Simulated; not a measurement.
# A GeI2/CdI2 heterostructure: alignment and tunnelling

Is the second crystal in GeI2/CdI2 a barrier for electrons, for holes, or both? The lead is GeI2 1T layers and the layer set into it CdI2 1T layers, on a common net of side 4.25 Å (+0.0 % and -0.7 % against typed lattice constants near PBE's). Layer spacings come from each crystal relaxed along the normal on that net, and the joins take the mean spacing. The first steps treat the bulk crystals alone.

Method: PBE+D3(BJ) DFT, plane waves, PAW files, in the first sound run; inputs show where later runs differ.

The structure was built from a prototype and need not be the compound's stable phase.

### 1. Starting point

The structure is trigonal, space group P-3m1 (No. 164). Conventional cell: a = 4.250 Å, b = 4.250 Å, c = 6.840 Å, α = 90.00°, β = 90.00°, γ = 120.00°. I has 3 Ge at 3.04 Å nearest. Nearest to Ge lie 6 I at 3.04 Å. Farther neighbours and most contacts between anions are not listed.

### 2. Relaxing along the normal, strain 0, crystal GeI2 1T layers

The crystal is held to the common net and relaxed along the normal.

The input, input.yaml:

```yaml
crystal:
  lattice:
    - [4.25, 0.0, 0.0]
    - [-2.125, 3.6806079661, 0.0]
    - [0.0, 0.0, 6.84]
  atoms:
    - { symbol: I, position: [0.3333333333, 0.6666666667, 0.0] }
    - { symbol: Ge, position: [0.0, 0.0, 0.2631578947] }
    - { symbol: I, position: [0.6666666667, 0.3333333333, 0.5263157895] }
kpoints:
  mp_grid: { grid: [6, 6, 4] }
scf:
  occupations: { method: fixed }
  max_iter: 120
hamiltonian:
  xc: pbe
  dispersion: d3bj
output: {}
relax:
  f_tol: 0.01
  max_steps: 40
  cell: { fix: [a, b, angles] }
```

On the command line:

```sh
$ dft run input.yaml --threads 4 --pin off --max-ram 10240MiB --backend cpu --events-out ev --progress --plain --runs-dir out
```

Numbers of over 12 decimals in the logs are rounded to 6 here.

Output:

```text
Engine: dft, aarch64-unknown-linux-gnu
Pseudopotentials: kind: paw
Pseudopotential: I, paw, valence charge 17, recommended cutoff 420 eV (normal), I.paw
Pseudopotential: Ge, paw, valence charge 14, recommended cutoff 420 eV (normal), Ge.paw
Functional definition: PBE
  parameter kappa = 0.804
  parameter beta = 0.066725
  exchange = pbe_x(kappa = kappa, mu = beta*pi^2/3)
  correlation = pbe_c(beta = beta)
Crystal: 3 atoms, lattice volume = 106.995 Å³
Basis set: ecut = 420 eV, 2069 PW (Γ), exchange–correlation on 60×60×96 points (8 copies of the dense FFT grid, shifted against one another)
Bands: 29, of which v1, the nominal top of the filled ones, is band 24 counted from 1 (23 counted from 0)
Symmetry: 12 space group operations
Space group: P-3m1 (ITA 164), of the structure as read, at distance tolerance 4.7e-5 Å
k-points: 24 of 144
Non-local potential: I, projectors of the file, l = 0: 2, l = 1: 2, l = 2: 2, l = 3: 2
Non-local potential: Ge, projectors of the file, l = 0: 2, l = 1: 2, l = 2: 3, l = 3: 1
PAW form: soft (Blöchl's): semilocal exchange-correlation on the pseudo side does not see the compensation charge
PAW one-centre angular grid: I, 590 points (default); XC on 64 Gauss nodes
PAW one-centre angular grid: Ge, 590 points (default); XC on 64 Gauss nodes
Initial density: superposition of atomic densities (neutral atoms: chi_scale 0, normalization atom), corrected by the library's trained network
Initial wavefunctions: pseudopotential atomic-orbital guess
Functional: x = pbe(κ = 0.804, μ = 0.219515), c = pbe(β = 0.066725)
SCF iter   1: F=—  HF=-19322.685163 eV  |F-HF|=—  |Δ(HF+E_count)|=         —  Δρ=9.89e-4  dr2=1.30e-3  ethr=1.77e-3  ⟨swp⟩=5.2  Hψ=2577  notcnv=0  defer=63
preconditioner: auto → Resta (q_TF=auto, 2.387 Å⁻¹)  ε∞=3.7  [insulator: Δε(μ)=1.896 eV  Ē_g=9.249 eV  n_scr=22 (ndim 8)  ℏωp=15.2 eV  f_vac=0.075  ε∞_Penn≈3.7]
SCF iter   2: F=—  HF=-19322.684260 eV  |F-HF|=—  |Δ(HF+E_count)|=   9.03e-4  Δρ=4.55e-4  dr2=1.17e-4  ethr=2.71e-6  ⟨swp⟩=2.2  Hψ=1519  notcnv=0  defer=69
SCF iter   3: F=—  HF=-19322.684341 eV  |F-HF|=—  |Δ(HF+E_count)|=   8.10e-5  Δρ=2.66e-4  dr2=3.72e-5  ethr=2.44e-7  ⟨swp⟩=2.0  Hψ=1248  notcnv=0  defer=40
automatic band count: iteration 3 solves 28 bands in place of 29: the levels show a gap, and the empty bands left out lie too high to hold charge; the band table lists the bands solved (type scf.n_extra_bands for more)
SCF iter   4: F=—  HF=-19322.684421 eV  |F-HF|=—  |Δ(HF+E_count)|=   8.00e-5  Δρ=6.79e-5  dr2=6.63e-6  ethr=7.75e-8  ⟨swp⟩=2.0  Hψ=1256  notcnv=0  defer=35
SCF iter   5: F=—  HF=-19322.684424 eV  |F-HF|=—  |Δ(HF+E_count)|=   2.51e-6  Δρ=3.36e-5  dr2=1.24e-6  ethr=1.38e-8  ⟨swp⟩=2.0  Hψ=1008  notcnv=0  defer=39
SCF iter   6: F=-19322.684424 eV  HF=-19322.684424 eV  |F-HF|=1.73e-8  |Δ(HF+E_count)|=   2.12e-7  Δρ=5.50e-6  dr2=4.62e-8  ethr=2.08e-10  ⟨swp⟩=4.0  Hψ=3033  notcnv=0
SCF 1 converged in 6 iterations: F = -19322.684424 eV  dr2 = 4.62e-8
  greatest PAW one-centre occupation: 0.999 electrons in one spin orbital (limit 2), on the I atom at site 2 (counted from 0), in its partial waves of l = 2
relax step   1: F+E_penalty+E_count = -19322.68442392 eV  Δ(F+E_penalty+E_count) = +0.000e0 eV  max|allowed force component| = 2.793e-1 eV/Å  Δτ_max = 0.0000 Å  P = -1.090 GPa  Ω = 106.995 Å³  fix = [a, b, alpha, beta, gamma]  reactions: a -1.029, b -1.029 GPa  (6 SCF iters, dr2 threshold 1.00e-7 eV, accepted)
Crystal: 3 atoms, lattice volume = 107.752 Å³
Basis set: ecut = 420 eV, 2093 PW (Γ), exchange–correlation on 60×60×96 points (8 copies of the dense FFT grid, shifted against one another)
Initial density: handed on by an earlier stage of this run
Initial wavefunctions: those handed on with the density
iter 1 solved again at ethr=2.57e-5 eV; its pass at ethr=3.10e-3 eV (dr2=1.23e-2 eV) is discarded
SCF iter   1: F=—  HF=-19322.697816 eV  |F-HF|=—  |Δ(HF+E_count)|=         —  Δρ=3.38e-3  dr2=1.19e-2  ethr=2.57e-5  ⟨swp⟩=3.0  Hψ=3315  notcnv=0  defer=44
automatic band count: iteration 1 solves 28 bands in place of 29: the levels show a gap, and the empty bands left out lie too high to hold charge; the band table lists the bands solved (type scf.n_extra_bands for more)
preconditioner: auto → Resta (q_TF=auto, 2.384 Å⁻¹)  ε∞=4.0  [insulator: Δε(μ)=1.887 eV  Ē_g=8.719 eV  n_scr=22 (ndim 8)  ℏωp=15.2 eV  f_vac=0.110  ε∞_Penn≈4.0]
SCF iter   2: F=—  HF=-19322.694901 eV  |F-HF|=—  |Δ(HF+E_count)|=   2.91e-3  Δρ=1.77e-3  dr2=2.51e-3  ethr=2.49e-5  ⟨swp⟩=2.7  Hψ=1034  notcnv=0  defer=45
SCF iter   3: F=—  HF=-19322.694270 eV  |F-HF|=—  |Δ(HF+E_count)|=   6.31e-4  Δρ=3.07e-4  dr2=1.29e-4  ethr=5.23e-6  ⟨swp⟩=2.4  Hψ=907  notcnv=0  defer=45
SCF iter   4: F=—  HF=-19322.694265 eV  |F-HF|=—  |Δ(HF+E_count)|=   5.01e-6  Δρ=9.98e-5  dr2=1.66e-5  ethr=2.68e-7  ⟨swp⟩=2.0  Hψ=1008  notcnv=0  defer=43
SCF iter   5: F=—  HF=-19322.694273 eV  |F-HF|=—  |Δ(HF+E_count)|=   7.26e-6  Δρ=5.08e-5  dr2=3.22e-6  ethr=3.45e-8  ⟨swp⟩=2.0  Hψ=1008  notcnv=0  defer=45
SCF iter   6: F=-19322.694273 eV  HF=-19322.694273 eV  |F-HF|=2.70e-7  |Δ(HF+E_count)|=   2.44e-7  Δρ=1.43e-5  dr2=2.56e-7  ethr=6.25e-10  ⟨swp⟩=3.6  Hψ=2710  notcnv=0
SCF 2 converged in 6 iterations: F = -19322.694273 eV  dr2 = 2.56e-7
relax step   2: F+E_penalty+E_count = -19322.69427321 eV  Δ(F+E_penalty+E_count) = -9.849e-3 eV  max|allowed force component| = 1.661e-1 eV/Å  Δτ_max = 0.1023 Å  P = +0.107 GPa  Ω = 107.752 Å³  energy of the carried Pulay correction = -8.190e-5 eV  fix = [a, b, alpha, beta, gamma]  reactions: a -0.045, b -0.045 GPa  (6 SCF iters, dr2 threshold 3.00e-7 eV, accepted)
Crystal: 3 atoms, lattice volume = 106.924 Å³
iter 1 solved again at ethr=5.36e-6 eV; its pass at ethr=3.10e-3 eV (dr2=2.57e-3 eV) is discarded
SCF iter   1: F=—  HF=-19322.701750 eV  |F-HF|=—  |Δ(HF+E_count)|=         —  Δρ=1.56e-3  dr2=2.73e-3  ethr=5.36e-6  ⟨swp⟩=2.2  Hψ=3573  notcnv=0  defer=45
automatic band count: iteration 1 solves 28 bands in place of 29: the levels show a gap, and the empty bands left out lie too high to hold charge; the band table lists the bands solved (type scf.n_extra_bands for more)
preconditioner: auto → Resta (q_TF=auto, 2.387 Å⁻¹)  ε∞=4.1  [insulator: Δε(μ)=1.894 eV  Ē_g=8.667 eV  n_scr=22 (ndim 8)  ℏωp=15.2 eV  f_vac=0.092  ε∞_Penn≈4.1]
SCF iter   2: F=—  HF=-19322.701114 eV  |F-HF|=—  |Δ(HF+E_count)|=   6.36e-4  Δρ=7.57e-4  dr2=4.04e-4  ethr=5.36e-6  ⟨swp⟩=3.0  Hψ=1301  notcnv=0  defer=45
SCF iter   3: F=—  HF=-19322.701032 eV  |F-HF|=—  |Δ(HF+E_count)|=   8.14e-5  Δρ=2.10e-4  dr2=3.44e-5  ethr=8.42e-7  ⟨swp⟩=2.7  Hψ=1149  notcnv=0  defer=40
SCF iter   4: F=—  HF=-19322.701019 eV  |F-HF|=—  |Δ(HF+E_count)|=   1.37e-5  Δρ=3.57e-5  dr2=1.99e-6  ethr=7.17e-8  ⟨swp⟩=2.2  Hψ=931  notcnv=0  defer=26
SCF iter   5: F=—  HF=-19322.701020 eV  |F-HF|=—  |Δ(HF+E_count)|=   1.19e-6  Δρ=1.75e-5  dr2=4.31e-7  ethr=6.25e-10  ⟨swp⟩=5.0  Hψ=2589  notcnv=0
SCF iter   6: F=-19322.701020 eV  HF=-19322.701020 eV  |F-HF|=4.39e-8  |Δ(HF+E_count)|=   9.26e-8  Δρ=6.69e-6  dr2=4.46e-8  ethr=6.25e-10  ⟨swp⟩=4.6  Hψ=2282  notcnv=0
SCF 3 converged in 6 iterations: F = -19322.701020 eV  dr2 = 4.46e-8
relax step   3: F+E_penalty+E_count = -19322.70101981 eV  Δ(F+E_penalty+E_count) = -6.747e-3 eV  max|allowed force component| = 5.742e-3 eV/Å  Δτ_max = 0.0455 Å  P = -0.329 GPa  Ω = 106.924 Å³  energy of the carried Pulay correction = +7.749e-6 eV  fix = [a, b, alpha, beta, gamma]  reactions: a -0.424, b -0.424 GPa  (6 SCF iters, dr2 threshold 3.00e-7 eV, accepted)
[...]
relax step   4: F+E_penalty+E_count = -19322.70123806 eV  Δ(F+E_penalty+E_count) = -2.183e-4 eV  max|allowed force component| = 4.896e-3 eV/Å  Δτ_max = 0.0039 Å  P = -0.291 GPa  Ω = 106.587 Å³  energy of the carried Pulay correction = +4.436e-5 eV  fix = [a, b, alpha, beta, gamma]  reactions: a -0.400, b -0.400 GPa  (5 SCF iters, dr2 threshold 4.83e-8 eV, accepted)
[...]
relax step   5: F+E_penalty+E_count = -19322.70130855 eV  Δ(F+E_penalty+E_count) = -7.048e-5 eV  max|allowed force component| = 5.233e-4 eV/Å  Δτ_max = 0.0013 Å  P = -0.253 GPa  Ω = 106.387 Å³  energy of the carried Pulay correction = +6.622e-5 eV  fix = [a, b, alpha, beta, gamma]  reactions: a -0.373, b -0.373 GPa  (5 SCF iters, dr2 threshold 1.33e-8 eV, accepted)
Initial wavefunctions: pseudopotential atomic-orbital guess (no wavefunctions were taken with the density)
iter 1 solved again at ethr=3.29e-7 eV; its pass at ethr=3.10e-3 eV (dr2=1.58e-4 eV) is discarded
SCF iter   1: F=—  HF=-19322.701254 eV  |F-HF|=—  |Δ(HF+E_count)|=         —  Δρ=4.47e-6  dr2=1.05e-8  ethr=3.29e-7  ⟨swp⟩=3.0  Hψ=4350  notcnv=0  defer=69
eigensolver tolerance schedule: the retry pair's looser diagonalisation over-reported the residual by 15029.55 of it (diagonalisation noise at an unbounded share of the residual, at the tolerance the schedule requests for it); recorded, not acted on — ethr = c·dr2/N_el stays at c = 1.0e-1
preconditioner: auto → Resta (q_TF=auto, 2.389 Å⁻¹)  ε∞=3.7  [insulator: Δε(μ)=1.890 eV  Ē_g=9.344 eV  n_scr=22 (ndim 8)  ℏωp=15.3 eV  f_vac=0.089  ε∞_Penn≈3.7]
SCF iter   2: F=—  HF=-19322.701241 eV  |F-HF|=—  |Δ(HF+E_count)|=   1.38e-5  Δρ=2.81e-6  dr2=5.54e-9  ethr=2.19e-11  ⟨swp⟩=3.7  Hψ=1609  notcnv=0  defer=59
SCF iter   3: F=—  HF=-19322.701241 eV  |F-HF|=—  |Δ(HF+E_count)|=   4.14e-9  Δρ=1.21e-6  dr2=1.33e-9  ethr=1.15e-11  ⟨swp⟩=2.0  Hψ=878  notcnv=0  defer=59
SCF iter   4: F=—  HF=-19322.701241 eV  |F-HF|=—  |Δ(HF+E_count)|=   2.55e-9  Δρ=2.78e-7  dr2=1.65e-10  ethr=2.78e-12  ⟨swp⟩=2.0  Hψ=981  notcnv=0  defer=59
SCF iter   5: F=—  HF=-19322.701241 eV  |F-HF|=—  |Δ(HF+E_count)|=  2.98e-10  Δρ=1.45e-7  dr2=4.91e-11  ethr=1.00e-12  ⟨swp⟩=2.0  Hψ=1001  notcnv=0  defer=59
SCF iter   6: F=-19322.701241 eV  HF=-19322.701241 eV  |F-HF|=3.64e-12  |Δ(HF+E_count)|=  8.37e-11  Δρ=4.75e-8  dr2=4.53e-12  ethr=1.00e-12  ⟨swp⟩=6.5  Hψ=3030  notcnv=0
SCF 6 converged in 6 iterations: F = -19322.701241 eV  dr2 = 4.53e-12
relax step   6: F+E_penalty+E_count = -19322.70124063 eV  Δ(F+E_penalty+E_count) = +6.792e-5 eV  max|allowed force component| = 5.140e-4 eV/Å  Δτ_max = 0.0000 Å  P = -0.253 GPa  Ω = 106.387 Å³  fix = [a, b, alpha, beta, gamma]  reactions: a -0.373, b -0.373 GPa  stress off target by 1.33e-2 GPa on what of the cell is left free  SCF on the basis re-selected at this cell (its energy is not comparable with the rows above)  (6 SCF iters)
basis re-selected at this cell: Δ(F+E_penalty+E_count) = +6.792e-5 eV, ΔP = +0.000 GPa vs the last step (what re-selecting the basis moved, of the pressure what is left beyond the Pulay correction that the steps carried, after the strain that the cell walked since its last selection, with what the two solves' SCF thresholds leave and, on support functions, any second-order correction that the steps lacked; it is no m [...]
SCF converged after 6 iterations
Free energy (F): -19322.701241 eV
Harris-Foulkes:  -19322.701241 eV  (|F-HF|=3.64e-12)
Internal energy: -19322.701241 eV  (E = F + TS)
E sigma→0 (E₀):  -19322.701241 eV
Fermi energy:    5.778888 eV
--- Per-component energies (eV) ---
  E_band       = -938.105083
  E_kinetic    = 485.497951
  E_local      = -6687.704320  (includes V_loc(G=0)·N_el)
  E_nonlocal   = 229.900471
  E_hartree    = 3242.800146
  E_xc         = -330.815995
  E_vxc        = -320.233381  (∫ρ·V_xc dr)
  E_paw        = -11644.264574  (= ΣΔE_a)
  E_vpaw       = -1131.166343  (= ΣTr[D̂ρ^β])
  E_aug_tail   = 0.000270  (compensation charges beyond the density's cutoff)
  E_ewald      = -4617.210510
  E_disp       = -0.904679  (pairwise vdW)
  E_smearing   = -0.000000  (= −TS)
  E_closure    = 0.000000  (closes the sum)
  Σ components = -19322.701241   (vs F -19322.701241, Δ=0.00e0)
--- Forces (eV/Å), atoms counted from 1 ---
  atom   1  I     -0.00000000    -0.00000000    -0.00051400
  atom   2  Ge     0.00000000     0.00000000     0.00000000
  atom   3  I     -0.00000000     0.00000000     0.00051400
  max |Σ_I F_I| component: 4.63e-18 eV/Å
--- Stress (GPa, compression-positive) ---
       -0.372842       0.000000      -0.000000
        0.000000      -0.372842      -0.000000
       -0.000000      -0.000000      -0.013312
  P = ⅓ Tr σ = -0.2530 GPa (-2.530 kbar)
--- Relaxed structure (5 steps of the walk, 5 accepted, 1 SCFs on fresh bases) ---
  F+E_penalty+E_count = -19322.70124063 eV   max|allowed force component| = 5.140e-4 eV/Å   (the final SCF, on the basis selected at the relaxed cell)
  cell:  # Å, volume = 106.3871 Å³
    - [4.250000, 0, 0]
    - [-2.125000, 3.680608, 0]
    - [0, 0, 6.801121]
  atoms:
    - { symbol: I, position: [0.333333, 0.666667, 0.00753598] }
    - { symbol: Ge, position: [0, 0, 0.263158] }
    - { symbol: I, position: [0.666667, 0.333333, 0.518780] }
```

Wall time 6 s (4 threads of Arm Neoverse V1, shared host); peak memory 0.47 GiB.

Step by step:

| step | energy less that of the first step (eV) | largest force component (eV/Å) | pressure (GPa) | volume (Å³) |
| --- | --- | --- | --- | --- |
| 1 | 0.0000 | 0.2793 | -1.09 | 107.00 |
| 2 | -0.0098 | 0.1661 | 0.11 | 107.75 |
| 3 | -0.0166 | 0.0057 | -0.33 | 106.92 |
| 4 | -0.0168 | 0.0049 | -0.29 | 106.59 |
| 5 | -0.0169 | 0.0005 | -0.25 | 106.39 |
| 6* | -0.0168 | 0.0005 | -0.25 | 106.39 |

Relaxation steps marked * repeat the geometry before them on a plane-wave basis chosen anew for their cell, so energy and pressure can jump there.

Forces are held to the 12 operations that the run works with; a distortion that breaks them can't arise in this run.

| conventional cell, symmetrised | before | after | change |
| --- | --- | --- | --- |
| a (Å) | 4.250 | 4.250 | +0.0 % |
| b (Å) | 4.250 | 4.250 | +0.0 % |
| c (Å) | 6.840 | 6.801 | -0.6 % |
| volume (Å³/atom) | 35.67 | 35.46 | -0.6 % |

The atoms that moved most (Å, as changes of fractional coordinates times the final cell):

| atom | dx | dy | dz | length |
| --- | --- | --- | --- | --- |
| I3 | 0.000 | 0.000 | -0.051 | 0.051 |
| I1 | 0.000 | 0.000 | 0.051 | 0.051 |

Final coordinates:

```xyz
3
Lattice="4.2500 0.0000 0.0000 -2.1250 3.6806 0.0000 0.0000 0.0000 6.8011" Properties=species:S:1:pos:R:3 pbc="T T T"
I     0.0000    2.4537    0.0513
Ge    0.0000    0.0000    1.7898
I     2.1250    1.2269    3.5283
```

Numbers from this step:

```
free energy  : -19322.7012 eV
Fermi energy : 5.779 eV
pressure     : -0.2530 GPa
```

The relaxation ends with a largest force component of 5.1e-4 eV/Å.

### 3. The bulk crystal and its band edges, strain 0, crystal GeI2 1T layers

This step: PBE DFT, plane waves, PAW files.

The band edges of this cell are searched, off the mesh as well.

The input, input.yaml:

```yaml
crystal:
  lattice:
    - [4.25, 0.0, 0.0]
    - [-2.125, 3.6806079661, 0.0]
    - [0.0, 0.0, 6.801120668]
  atoms:
    - { symbol: I, position: [0.3333333333, 0.6666666667, 0.0075359767] }
    - { symbol: Ge, position: [0.0, 0.0, 0.2631578947] }
    - { symbol: I, position: [0.6666666667, 0.3333333333, 0.5187798127] }
kpoints:
  mp_grid: { grid: [8, 8, 4] }
  band_path: { path: [VBM, CBM], npoints: 24 }
scf:
  occupations: { method: fixed }
  max_iter: 120
hamiltonian:
  xc: pbe
output:
  eigenvalues: true
checkpoint:
  write: GeI2.run
  compress: false
  write_wavefunctions: false
```

Output:

```text
[...]
Crystal: 3 atoms, lattice volume = 106.387 Å³
Basis set: ecut = 420 eV, 2069 PW (Γ)
Bands: 29, of which v1, the nominal top of the filled ones, is band 24 counted from 1 (23 counted from 0)
Symmetry: 12 space group operations
[...]
k-points: 35 of 256
[...]
SCF iter   1: F=—  HF=-19321.798992 eV  |F-HF|=—  |Δ(HF+E_count)|=         —  Δρ=9.17e-4  dr2=8.86e-4  ethr=1.77e-3  ⟨swp⟩=5.1  Hψ=3772  notcnv=0  defer=94
[...]
SCF iter   6: F=-19321.798244 eV  HF=-19321.798244 eV  |F-HF|=1.53e-8  |Δ(HF+E_count)|=   6.48e-7  Δρ=5.06e-6  dr2=4.04e-8  ethr=2.08e-10  ⟨swp⟩=10.1  Hψ=5375  notcnv=0
SCF 1 converged in 6 iterations: F = -19321.798244 eV  dr2 = 4.04e-8
[...]
NSCF: frozen V_eff on 34 k-points
[...]
SCF converged after 6 iterations
Free energy (F): -19321.798244 eV
[...]
Internal energy: -19321.798244 eV  (E = F + TS)
E sigma→0 (E₀):  -19321.798244 eV
Fermi energy:    5.751562 eV
[...]
--- Band table (eV; the first three rows and the last of 35) ---
  k-point 0: bands = [... 20 lower, 4.5902, 4.6962, 4.6962, 4.8448, 7.9398, 8.4644, 8.4644, 12.3904, ... 1 higher]
  k-point 1: bands = [... 20 lower, 4.5208, 4.7899, 4.7899, 5.4482, 7.8051, 8.3696, 8.3696, 12.4107, ... 1 higher]
  k-point 2: bands = [... 20 lower, 4.4833, 4.8525, 4.8525, 5.7516, 7.6689, 8.2779, 8.2779, 12.1508, ... 1 higher]
  k-point 34: bands = [... 20 lower, 2.6497, 4.6220, 4.6846, 5.5816, 8.7644, 8.8922, 9.3903, 12.4997, ... 1 higher]
```

Wall time 7 s (4 threads); peak memory 0.44 GiB; 25 s of CPU time.

The column dr2 measures how far the density is from self-consistency, as an energy; F and HF (Harris–Foulkes) agree once it is small.

Numbers from this step:

```
free energy         : -19321.7982 eV
Fermi energy        : 5.752 eV
gap on the k-mesh   : 1.917 eV
gap on path         : 1.890 eV, by band count; negative where bands overlap
edge places on path : 0, 0.3729 1/A along the path
```

Electronic bands along the path, in eV, zero at the Fermi level (highest filled level under fixed occupations); # counts the bands kept:

| point | #4 | #5 | #6 | #7 | #8 | #9 | #10 | #11 |
| --- | --- | --- | --- | --- | --- | --- | --- | --- |
| VBM | -1.75 | -1.03 | -0.82 | 0.03 | 2.31 | 2.83 | 3.16 | 5.94 |
| halfway | -1.43 | -1.19 | -0.85 | 0.00 | 2.17 | 2.62 | 2.80 | 6.47 |
| CBM | -1.27 | -0.90 | -0.90 | 0.00 | 1.92 | 2.53 | 2.53 | 6.40 |

The searched edges give 1.89 eV, under the 1.92 eV of the mesh, which misses an edge.

(Continued in part 2 of 4.)

[Logs are printed without paths, hosts, clocks, repeated set-up lines and the standing remarks that a program may print on its own settings, such as how far it seeks lower states.]

[Hosts, paths, dates, database ids (printed as entryN), source tags and the programs' standing remarks are cut or masked in the printed files.]
